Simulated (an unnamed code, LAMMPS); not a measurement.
# Glassy 69CaO-31Al2O3 (mol %) (141 atoms): cheaper and dearer calculations compared, part 2 of 3

One fixed geometry of glassy 69CaO-31Al2O3 (mol %) (141 atoms) is solved on a ladder of settings. A setting counts as converged where the r.m.s. difference of forces stays under 1 % of the r.m.s. force.

unnamed code; Kohn-Sham DFT, PBE, PAW (set soft_2), plane waves.

The cell: 33 Ca, 30 Al and 78 O. The quench rate of 30 K/ps is orders of magnitude faster than experiment. The starting topology of bonds comes from the classical model. Only the Γ point is sampled in the main run, in a cell whose shortest periodic width is 12 Å.

So far. Step 4 (K-mesh 2×2×2): Forces differ from the reference by 1.9 meV/Å r.m.s., 0.28 % of their size, well within a tolerance of 1 %; the energy by -0.74 meV/atom. It took 87 s and 10 cycles; the reference's time can't be set against it, since the two runs asked for unlike analyses.

**5. Accuracy high**

The program's preset is set to high. The cutoff stays at 420 eV, so this doesn't test the plane-wave basis.

input.yaml

```yaml
crystal:
  lattice:
    - [11.96607, 0.0, 0.0]
    - [0.0, 11.96607, 0.0]
    - [0.0, 0.0, 11.96607]
  atoms:
    [... the 141 atom lines of step 3 ...]
kpoints:
  mp_grid: { grid: [1, 1, 1] }
hamiltonian:
  xc: pbe
scf:
  occupations: { method: fixed }
output:
  forces: true
  stress: true
  populations: intrinsic
  dos:
    method: { smearing: { sigma: 0.15 } }
    de: 0.1
    projected: { site_lists: { Al: [Al], Ca: [Ca], O: [O] } }
  eigenvalues: true
accuracy: high
```

On the command line:

```sh
dft run input.yaml --threads 8 --pin off --max-ram 15872MiB --backend cpu --events-out ev --progress --plain --runs-dir out
```

Numbers of over 12 decimals in the logs are rounded to 6 here.

The program printed:

```text
[...]
Crystal: 141 atoms, lattice volume = 1713.384 Å³
Basis set: ecut = 420 eV, 33371 PW (Γ), exchange–correlation on 180×180×180 points (8 copies of the dense FFT grid, shifted against one another)
Bands: 585, of which v1, the nominal top of the filled ones, is band 444 counted from 1 (443 counted from 0)
Symmetry: 1 space group operations
[...]
k-points: 1
[...]
SCF iter   1: F=—  HF=-120548.103596 eV  |F-HF|=—  |Δ(HF+E_count)|=         —  Δρ=2.17e-3  dr2=1.22e-1  ethr=1.77e-3  ⟨swp⟩=6.0  Hψ=1991  notcnv=0  defer=139
[...]
SCF iter  11: F=—  HF=-120548.113583 eV  |F-HF|=—  |Δ(HF+E_count)|=   5.21e-9  Δρ=3.25e-7  dr2=1.96e-9  ethr=1.61e-12  ⟨swp⟩=2.0  Hψ=698  notcnv=0
SCF iter  12: F=-120548.113583 eV  HF=-120548.113583 eV  |F-HF|=5.82e-10  |Δ(HF+E_count)|=   1.98e-9  Δρ=2.60e-7  dr2=9.87e-10  ethr=1.00e-12  ⟨swp⟩=4.0  Hψ=1514  notcnv=0
SCF 1 converged in 12 iterations: F = -120548.113583 eV  dr2 = 9.87e-10
[...]
SCF converged after 12 iterations
Free energy (F): -120548.113583 eV
[...]
Internal energy: -120548.113583 eV  (E = F + TS)
E sigma→0 (E₀):  -120548.113583 eV
Fermi energy:    6.938699 eV
[...]
Σ components = -120548.113583   (vs F -120548.113583, Δ=0.00e0)
--- Forces (eV/Å), atoms counted from 1 ---
  atom   1  Ca     0.16738963    -0.05301722    -0.29824019
  atom   2  Ca    -0.42667526     0.24796208    -0.51760081
  atom   3  Ca     0.43540911    -0.16253676     0.15399079
  atom   4  Ca     0.06143045     0.55389169     0.18531365
[...]
atom 141  O     -1.02032295    -0.00893648     0.19345459
  max |Σ_I F_I| component: 5.06e-5 eV/Å
--- Stress (GPa, compression-positive) ---
        4.642084       0.993726       0.934236
        0.993725       5.324131      -0.285293
        0.934235      -0.285289       5.552702
  P = ⅓ Tr σ = 5.1730 GPa (51.730 kbar)
--- Band table (eV) ---
[...]
--- intrinsic populations: 141 sites ---
  site symbol       q [e]
     0     Ca      8.2610
     1     Ca      8.3077
     2     Ca      8.2537
[...]
140      O      7.1584
  spilling = -0.000000 (of n_electrons = 888.000000)
```

Wall time 9.2 s (8 threads of AMD EPYC 9R45, shared host); peak memory 2.9 GiB; 67 s of CPU time.

Forces differ from the reference by 0.009 meV/Å r.m.s., 0.0013 % of their size, well within a tolerance of 1 %.

**6. Cutoff 200 eV**

The basis is cut, and this run measures the price in accuracy. It goes from 420 to 200 eV.

Edit input.yaml of step 5 so:

```diff
@@ -16,3 +16,3 @@
   stress: true
-  populations: intrinsic
+  populations: true
   dos:
@@ -22,2 +22,3 @@
   eigenvalues: true
-accuracy: high
+basis:
+  ecutwfc: "200 eV"
```

The program printed:

```text
Warning: basis.ecutwfc = 200 eV is below the records' recommended 420 eV, and the density's cutoff is lower with it unless basis.ecutrho_ratio is high enough to keep the records' density cutoff: compare with a run at a higher cutoff
[...]
Crystal: 141 atoms, lattice volume = 1713.384 Å³
Basis set: ecut = 200 eV, 11067 PW (Γ), exchange–correlation on 120×120×120 points (8 copies of the dense FFT grid, shifted against one another)
Bands: 585, of which v1, the nominal top of the filled ones, is band 444 counted from 1 (443 counted from 0)
Symmetry: 1 space group operations
[...]
k-points: 1
[...]
SCF iter   1: F=—  HF=-120031.002301 eV  |F-HF|=—  |Δ(HF+E_count)|=         —  Δρ=1.31e-1  dr2=1.22e2  ethr=1.77e-3  ⟨swp⟩=5.0  Hψ=1980  notcnv=0  defer=139
[...]
SCF iter  11: F=-119992.265869 eV  HF=-119992.265869 eV  |F-HF|=2.41e-8  |Δ(HF+E_count)|=   3.88e-8  Δρ=2.27e-6  dr2=9.15e-8  ethr=1.13e-11  ⟨swp⟩=15.0  Hψ=3861  notcnv=0
SCF 1 converged in 11 iterations: F = -119992.265869 eV  dr2 = 9.15e-8
[...]
SCF converged after 11 iterations
Free energy (F): -119992.265869 eV
[...]
Internal energy: -119992.265869 eV  (E = F + TS)
E sigma→0 (E₀):  -119992.265869 eV
Fermi energy:    7.202004 eV
[...]
--- Forces (eV/Å), atoms counted from 1 ---
  atom   1  Ca     0.59407269     0.17286573    -0.13892092
  atom   2  Ca    -0.80064283     0.31307332    -1.11011644
  atom   3  Ca     0.25161528     0.06033871     0.60691598
  atom   4  Ca     0.12353980     0.31311625    -0.32201237
  atom   5  Ca     0.98820755    -0.58688623    -0.00836298
  atom   6  Ca     0.39517332     0.04033106    -0.32863128
  atom   7  Ca    -0.39319213    -0.18925333    -0.44666625
  atom   8  Ca     0.75754949     0.54371521     0.18403833
  atom   9  Ca     0.43728177    -0.01161521     0.18097323
  atom  10  Ca    -0.08599041     0.60397320     0.04344219
  atom  11  Ca     0.23333879    -0.69572277     0.48793669
  atom  12  Ca     0.08243129     0.13099005     0.52631414
  atom  13  Ca     0.73585217    -0.12564941    -1.04575191
  atom  14  Ca    -0.62738436     0.18014539    -1.09217146
[...]
atom 140  O      0.15950503    -0.13676694     0.14997013
  atom 141  O     -1.94872110    -0.03890947     0.38457983
  max |Σ_I F_I| component: 4.07e-3 eV/Å
--- Stress (GPa, compression-positive) ---
       10.654882       0.711685       1.130856
        0.711683      10.879621      -0.014228
        1.130854      -0.014223      11.137149
  P = ⅓ Tr σ = 10.8906 GPa (108.906 kbar)
--- Band table (eV) ---
[...]
--- Löwdin populations: 141 sites ---
  site symbol       q [e]
     0     Ca      8.2471
     1     Ca      8.2952
     2     Ca      8.2440
[...]
140      O      7.0690
  spilling = 0.011274 (of n_electrons = 888.000000)
```

Run time: 3.9 s. Hardware: 8 threads; peak memory 1.3 GiB.

The program notes that the cutoff lies under the one recommended for these potentials.

Forces differ from the reference by 465 meV/Å r.m.s., 70 % of their size, far over a tolerance of 1 %; the energy by +3942 meV/atom, the pressure by +5.7 GPa and the gap by -0.50 eV. The setting is coarser than the default on purpose.

**7. RPW86 exchange with PBE correlation+rVV10**

The model changes to rPW86 exchange with PBE correlation+rVV10: the semilocal functional is swapped along with the treatment of dispersion, so the differences belong to both.

This step: Kohn-Sham DFT, rPW86 exchange with PBE correlation+rVV10, PAW (set soft_2), plane waves (unnamed code).

input.yaml, the sections that differ from step 6:

```yaml
hamiltonian:
  xc: { exchange: rpw86, correlation: pbe }
  dispersion: rvv10
output:
  forces: true
  stress: true
  populations: true
  dos:
    method: { smearing: { sigma: 0.1 } }
    de: 0.1
    projected: { site_lists: { Al: [Al], Ca: [Ca], O: [O] } }
  eigenvalues: true
# crystal, kpoints, scf: as in step 6
# basis: removed
```

The program printed:

```text
[...]
Crystal: 141 atoms, lattice volume = 1713.384 Å³
Basis set: ecut = 420 eV, 33371 PW (Γ), exchange–correlation on 180×180×180 points (8 copies of the dense FFT grid, shifted against one another)
Bands: 585, of which v1, the nominal top of the filled ones, is band 444 counted from 1 (443 counted from 0)
Symmetry: 1 space group operations
[...]
k-points: 1
[...]
rVV10 density: all electrons in the spheres
[...]
SCF iter   1: F=—  HF=-121810.264290 eV  |F-HF|=—  |Δ(HF+E_count)|=         —  Δρ=1.04e-2  dr2=1.06e0  ethr=1.77e-3  ⟨swp⟩=6.0  Hψ=1985  notcnv=0  defer=138
[...]
SCF iter   9: F=—  HF=-121809.967979 eV  |F-HF|=—  |Δ(HF+E_count)|=   2.10e-7  Δρ=3.75e-6  dr2=1.97e-7  ethr=1.55e-10  ⟨swp⟩=2.0  Hψ=762  notcnv=0  defer=138
SCF iter  10: F=-121809.967978 eV  HF=-121809.967978 eV  |F-HF|=1.30e-8  |Δ(HF+E_count)|=   2.13e-8  Δρ=1.29e-6  dr2=2.47e-8  ethr=1.13e-11  ⟨swp⟩=17.0  Hψ=3760  notcnv=0
SCF 1 converged in 10 iterations: F = -121809.967978 eV  dr2 = 2.47e-8
[...]
SCF converged after 10 iterations
Free energy (F): -121809.967978 eV
[...]
Internal energy: -121809.967978 eV  (E = F + TS)
E sigma→0 (E₀):  -121809.967978 eV
Fermi energy:    6.896937 eV
[...]
Σ components = -121809.967978   (vs F -121809.967978, Δ=0.00e0)
--- Forces (eV/Å), atoms counted from 1 ---
  atom   1  Ca     0.18368833    -0.10532890    -0.29693973
  atom   2  Ca    -0.43800786     0.29768970    -0.48564313
  atom   3  Ca     0.36312610    -0.14662964     0.14741438
  atom   4  Ca     0.06698571     0.46601129     0.09579944
[...]
atom 141  O     -1.06441416    -0.01334636     0.13829780
  max |Σ_I F_I| component: 1.24e-3 eV/Å
--- Stress (GPa, compression-positive) ---
        4.477117       0.967259       0.950137
        0.967248       5.222824      -0.307360
        0.950128      -0.307344       5.440990
  P = ⅓ Tr σ = 5.0470 GPa (50.470 kbar)
--- Band table (eV) ---
[...]
--- Löwdin populations: 141 sites ---
  site symbol       q [e]
     0     Ca      8.2576
     1     Ca      8.3028
     2     Ca      8.2577
[...]
140      O      7.0098
  spilling = 0.014234 (of n_electrons = 888.000000)
```

The job ended after 12 s (8 threads; peak memory 3.3 GiB; 89 s of CPU time).

Keys that differ from the reference: hamiltonian.dispersion = "rvv10", hamiltonian.xc removed, hamiltonian.xc.correlation = "pbe" and hamiltonian.xc.exchange = "rpw86".

Forces differ from the reference by 37 meV/Å r.m.s., 5.6 % of their size; the pressure by -0.13 GPa and the gap by -0.16 eV.

**8. Functional BLYP**

BLYP pairs Becke exchange with LYP correlation, a common choice for molecules and liquids; it tends to underbind solids.

This step: Kohn-Sham DFT, BLYP, PAW (set soft_2), plane waves (unnamed code).

input.yaml, the sections that differ from step 7:

```yaml
hamiltonian:
  xc: blyp
output:
  forces: true
  stress: true
  populations: true
  dos:
    method: { smearing: { sigma: 0.15 } }
    de: 0.1
    projected: { site_lists: { Al: [Al], Ca: [Ca], O: [O] } }
  eigenvalues: true
# crystal, kpoints, scf: as in step 7
```

The program printed:

```text
[...]
Crystal: 141 atoms, lattice volume = 1713.384 Å³
Basis set: ecut = 420 eV, 33371 PW (Γ), exchange–correlation on 160×160×160 points (8 copies of the dense FFT grid, shifted against one another)
Bands: 585, of which v1, the nominal top of the filled ones, is band 444 counted from 1 (443 counted from 0)
Symmetry: 1 space group operations
[...]
k-points: 1
[...]
SCF iter   1: F=—  HF=-121008.734976 eV  |F-HF|=—  |Δ(HF+E_count)|=         —  Δρ=1.80e-2  dr2=4.03e0  ethr=1.77e-3  ⟨swp⟩=6.0  Hψ=1990  notcnv=0  defer=139
[...]
SCF iter   9: F=—  HF=-121007.659683 eV  |F-HF|=—  |Δ(HF+E_count)|=   1.85e-7  Δρ=5.05e-6  dr2=2.53e-7  ethr=3.54e-10  ⟨swp⟩=2.0  Hψ=761  notcnv=0  defer=139
SCF iter  10: F=-121007.659683 eV  HF=-121007.659683 eV  |F-HF|=2.25e-8  |Δ(HF+E_count)|=   2.04e-7  Δρ=2.10e-6  dr2=5.78e-8  ethr=1.13e-11  ⟨swp⟩=17.0  Hψ=3739  notcnv=0
SCF 1 converged in 10 iterations: F = -121007.659683 eV  dr2 = 5.78e-8
[...]
SCF converged after 10 iterations
Free energy (F): -121007.659683 eV
[...]
Internal energy: -121007.659683 eV  (E = F + TS)
E sigma→0 (E₀):  -121007.659683 eV
Fermi energy:    7.248042 eV
[...]
Σ components = -121007.659683   (vs F -121007.659683, Δ=0.00e0)
--- Forces (eV/Å), atoms counted from 1 ---
  atom   1  Ca     0.18083837    -0.08198013    -0.27910661
  atom   2  Ca    -0.45008931     0.27334772    -0.51682825
  atom   3  Ca     0.41888950    -0.14879889     0.16887744
  atom   4  Ca     0.07952900     0.49489302     0.13520313
[...]
atom 141  O     -1.00704480    -0.02320150     0.16763709
  max |Σ_I F_I| component: 1.90e-4 eV/Å
--- Stress (GPa, compression-positive) ---
        7.162101       0.982142       0.941867
        0.982144       7.916010      -0.299718
        0.941871      -0.299725       8.101271
  P = ⅓ Tr σ = 7.7265 GPa (77.265 kbar)
--- Band table (eV) ---
[...]
--- Löwdin populations: 141 sites ---
  site symbol       q [e]
     0     Ca      8.2465
     1     Ca      8.2922
     2     Ca      8.2457
[...]
140      O      7.0272
  spilling = 0.014024 (of n_electrons = 888.000000)
```

The job ended after 8.2 s (8 threads; peak memory 2.8 GiB).

Forces differ from the reference by 38 meV/Å r.m.s., 5.8 % of their size; the pressure by +2.6 GPa and the gap by +0.16 eV.

**9. Functional HSE06**

HSE06 mixes in a quarter of exact exchange at short range, which counters self-interaction, at a higher cost.

This step: Kohn-Sham DFT, HSE06, PAW (set soft_2), plane waves (unnamed code).

Edit input.yaml of step 8 so:

```diff
@@ -10,3 +10,3 @@
 hamiltonian:
-  xc: blyp
+  xc: hse06
 scf:
@@ -18,3 +18,3 @@
   dos:
-    method: { smearing: { sigma: 0.15 } }
+    method: { smearing: { sigma: 0.1 } }
     de: 0.1
```

The program printed:

```text
Warning: output.stress: scf.convergence.dr2_threshold = 1e-7 eV (the SCF's general default) is looser than the 1.6e-9 eV advised for a printed stress (1e-10 eV for each atom of the cell: 141, of which 16 are counted). What an SCF threshold leaves in a stress goes as its square root, and in the free energy as the threshold itself, and one threshold admits the most on a small cell: [...]
Warning: output.stress: scf.exx.energy_threshold = 1e-6 eV is looser than the 1.6e-7 eV advised for a stress under a hybrid functional (1e-8 eV for each atom of the cell: 141, of which 16 are counted). Every SCF of the exchange loop can meet its threshold on dr2 while the loop round them stops early: [...]
[...]
davidson cushion auto → on  (no smearing: the cushion is to keep the highest requested band from converging to the state above it; pin scf.eigensolver.cushion to override)
Crystal: 141 atoms, lattice volume = 1713.384 Å³
Basis set: ecut = 420 eV, 33371 PW (Γ), exchange–correlation on 160×160×160 points (8 copies of the dense FFT grid, shifted against one another)
Bands: 585, of which v1, the nominal top of the filled ones, is band 444 counted from 1 (443 counted from 0)
Symmetry: 1 space group operations
[...]
k-points: 1
[...]
SCF iter   1: F=—  HF=-120547.990541 eV  |F-HF|=—  |Δ(HF+E_count)|=         —  Δρ=2.24e-3  dr2=1.29e-1  ethr=1.77e-3  ⟨swp⟩=12.0  Hψ=3663  notcnv=0
[...]
SCF iter   4: F=—  HF=-120548.017845 eV  |F-HF|=—  |Δ(HF+E_count)|=   4.73e-3  Δρ=3.54e-4  dr2=1.59e-3  ethr=4.43e-7  ⟨swp⟩=4.0  Hψ=1673  notcnv=0
SCF iter   5: F=-120548.018403 eV  HF=-120548.018315 eV  |F-HF|=8.85e-5  |Δ(HF+E_count)|=   4.70e-4  Δρ=1.11e-4  dr2=1.16e-4  ethr=1.79e-7  ⟨swp⟩=3.0  Hψ=1545  notcnv=0
SCF 1 stopped early in 5 iterations: F = -120548.018403 eV  dr2 = 1.16e-4
[...]
Exchange kernel: α = 0.2500, screened, ω = 0.2079 Å⁻¹, Wigner–Seitz truncation, v(0) = 978.3747 eV·Å³, q-mesh 1×1×1, nearest image of the exchange supercell L = 11.97 Å, pair-density grid 60×60×60, without the augmentation charges, whose exchange is taken in its separable form (sized by the pseudopotential files, [...]
Frozen-core exchange: fock
SCF iter   1: F=—  HF=-120577.304553 eV  |F-HF|=—  |Δ(HF+E_count)|=         —  Δρ=8.04e-3  dr2=1.62e0  ethr=1.31e-7  ⟨swp⟩=12.0  Hψ=4222  notcnv=0
[...]
SCF iter   7: F=—  HF=-120577.075118 eV  |F-HF|=—  |Δ(HF+E_count)|=   2.49e-3  Δρ=1.18e-4  dr2=3.13e-4  ethr=7.73e-8  ⟨swp⟩=5.0  Hψ=2117  notcnv=0
SCF iter   8: F=-120577.075054 eV  HF=-120577.075055 eV  |F-HF|=9.86e-7  |Δ(HF+E_count)|=   6.34e-5  Δρ=2.89e-5  dr2=4.13e-5  ethr=2.61e-8  ⟨swp⟩=4.0  Hψ=1548  notcnv=0
SCF 2 stopped early in 8 iterations: F = -120577.075054 eV  dr2 = 4.13e-5
  Residual-converged pass: ⟨swp⟩=4.0  Hψ=1662  notcnv=0  max |occ|·‖R‖ = 5.9e-6 eV (tolerance 6.7e-6 eV)  dr2=4.16e-5  dr2_onsite=1.04e-6  max |Δocc| = 0.0e0
[...]
hybrid outer 1: dexx = +4.011e-1 eV, tail = 3.48e-4 eV
[...]
Frozen-core exchange: fock
SCF iter   1: F=—  HF=-120577.070639 eV  |F-HF|=—  |Δ(HF+E_count)|=         —  Δρ=7.70e-5  dr2=7.86e-5  ethr=1.96e-7  ⟨swp⟩=8.0  Hψ=1755  notcnv=0
[...]
SCF iter   5: F=—  HF=-120577.070623 eV  |F-HF|=—  |Δ(HF+E_count)|=   1.85e-7  Δρ=2.21e-6  dr2=6.65e-8  ethr=1.10e-11 (applied; sched 4.29e-12)  ⟨swp⟩=12.0  Hψ=2353  notcnv=0
SCF iter   6: F=-120577.070623 eV  HF=-120577.070623 eV  |F-HF|=9.88e-9  |Δ(HF+E_count)|=   1.35e-8  Δρ=8.32e-7  dr2=1.09e-8  ethr=1.26e-11 (applied; sched 4.29e-12)  ⟨swp⟩=3.0  Hψ=1575  notcnv=0
SCF 3 converged in 6 iterations: F = -120577.070623 eV  dr2 = 1.09e-8
[...]
hybrid outer 2: dexx = +6.653e-6 eV, tail = 5.50e-8 eV, Δε = 1.83e-3 eV (about 2.57e-5 eV left of the loop's levels), ΔF = 7.11e-3 eV/Å (tail 3.69e-4)
hybrid SCF converged: 2 outer / 14 inner (+5 warm-up), last move |dexx| = 6.65e-6 eV, tail = 5.50e-8 eV
Stability not checked: this state was not tested for a lower state beside it, because the functional holds exact exchange (a hybrid, or Hartree-Fock), whose exchange loop this test does not read (fock_operator; see scf.lower_state_search)
Free energy (F): -120577.070624 eV
Frozen-core exchange: fock
[...]
Internal energy: -120577.070624 eV  (E = F + TS)
E sigma→0 (E₀):  -120577.070624 eV
Fermi energy:    5.796794 eV
[...]
Σ components = -120577.070624   (vs F -120577.070624, Δ=-1.46e-11)
--- Forces (eV/Å), atoms counted from 1 ---
  atom   1  Ca     0.14444212    -0.01818785    -0.31765677
  atom   2  Ca    -0.43929477     0.21831393    -0.57046201
  atom   3  Ca     0.48447142    -0.17093045     0.16133497
  atom   4  Ca     0.04392700     0.66263402     0.27441685
[...]
atom 141  O     -0.77992406    -0.01555191     0.25968534
  max |Σ_I F_I| component: 5.97e-4 eV/Å
--- Stress (GPa, compression-positive) ---
        0.653313       1.033611       0.924214
        1.033611       1.379989      -0.351283
        0.924213      -0.351280       1.477467
  P = ⅓ Tr σ = 1.1703 GPa (11.703 kbar)
--- Band table (eV) ---
[...]
--- Löwdin populations: 141 sites ---
  site symbol       q [e]
     0     Ca      8.2397
     1     Ca      8.2857
     2     Ca      8.2351
[...]
140      O      7.0527
  spilling = 0.013134 (of n_electrons = 888.000000)
```

Elapsed: 2.5 min, on 8 threads; peak memory 7.6 GiB.

The program notes that the exchange threshold is loose for the stress and the SCF threshold is loose for the stress.

Forces differ from the reference by 112 meV/Å r.m.s., 17 % of their size; the pressure by -4.0 GPa and the gap by +1.6 eV. It took 2.5 min and 19 cycles; the reference's time can't be set against it, since the two runs asked for unlike analyses.

Numbers from this run:

```yaml
free_energy: -120577.0706 eV
free_energy_per_atom: -855.1565 eV/atom
scf_cycles: 19
pressure: 1.17 GPa
r_m_s_force_component: 0.5905 eV/Å
longest_force: 2.244 eV/Å
fermi_energy: 5.797 eV
spacing_of_highest_filled_and_lowest_empty_level: 5.319 eV
spilling_of_the_projection: 0.01313
```

Length of the force by element and coordination:

```tsv
element	coordination	atoms	mean length of the force (eV/Å)	spread	least	most
Al	all	30	0.707	0.268	0.217	1.43
Al	4	21	0.684	0.273	0.217	1.43
Al	5	6	0.877	0.224	0.52	1.25
Al	6	3	0.528	0.0304	0.485	0.549
Ca	all	33	0.713	0.209	0.228	1.12
Ca	5	5	0.673	0.197	0.349	0.844
Ca	6	12	0.684	0.281	0.228	1.12
Ca	7	12	0.769	0.134	0.582	1.04
Ca	8	4	0.684	0.0759	0.563	0.768
O	all	78	1.10	0.481	0.114	2.24
O	3	9	1.22	0.448	0.397	1.77
O	4	36	1.21	0.416	0.558	2.24
O	5	24	1.06	0.507	0.114	2.17
O	6	9	0.610	0.349	0.172	1.33
```

Löwdin charges by element and coordination (they lack the spilled electrons, 0.083 e an atom on average):

```tsv
element	coordination	atoms	mean charge (e)	spread	least	most
Al	all	30	1.22	0.0631	1.06	1.36
Al	4	21	1.22	0.0471	1.11	1.32
Al	5	6	1.25	0.0789	1.14	1.36
Al	6	3	1.16	0.0758	1.06	1.25
Ca	all	33	1.76	0.0272	1.70	1.82
Ca	5	5	1.77	0.0135	1.75	1.79
Ca	6	12	1.75	0.033	1.71	1.82
Ca	7	12	1.76	0.0227	1.70	1.79
Ca	8	4	1.78	0.0124	1.76	1.79
O	all	78	-1.06	0.120	-1.37	-0.880
O	3	9	-0.946	0.0704	-1.11	-0.880
O	4	36	-1.01	0.0716	-1.16	-0.895
O	5	24	-1.12	0.102	-1.36	-0.932
O	6	9	-1.25	0.0798	-1.37	-1.16
```

States in the cell by windows of 1 eV, zero at the Fermi level; the larger projections on atomic orbitals stand beside the total:

```tsv
from (eV)	to (eV)	total	O p	Al p	O s
-18	-17	61.1	0.3	5.7	48.3
-17	-16	26.1	0.1	1.2	21.5
-16	-15	1.4	0.0	0.0	1.2
-15	-7	0.0	0.0	0.0	0.0
-7	-6	14.2	10.9	0.8	0.3
-6	-5	29.6	22.9	2.2	0.9
-5	-4	46.8	37.3	5.2	1.2
-4	-3	70.0	58.9	6.1	1.2
-3	-2	93.8	84.1	3.3	0.9
-2	-1	115.7	107.9	1.5	0.5
-1	0	96.0	91.5	0.7	0.2
0	1	2.0	1.9	0.0	0.0
1	5	0.0	0.0	0.0	0.0
```

With fixed occupations the program's Fermi level is the highest filled level; weight inside the gap is the broadening of levels at its edges.

Between -26 and -18 eV lie 265 more states.

The stored curve holds about 822 of the 888 electrons; the rest, give or take the few that broadening carries across the Fermi level, lie in deeper levels below its range.

The levels nearest the highest filled one (over half full), pooled over k-points and spins:

```tsv
level less the highest filled one (eV)	occupation
-0.253	2
-0.228	2
-0.184	2
-0.166	2
-0.118	2
0	2
5.32	0
6.10	0
6.23	0
6.36	0
6.41	0
6.48	0
```

(Continued in part 3 of 3.)

[Logs are printed without paths, hosts, clocks, repeated set-up lines and the standing remarks that a program may print on its own settings, such as how far it seeks lower states.]

[Hosts, paths, dates, database ids (printed as entryN), source tags and the programs' standing remarks are cut or masked in the printed files.]
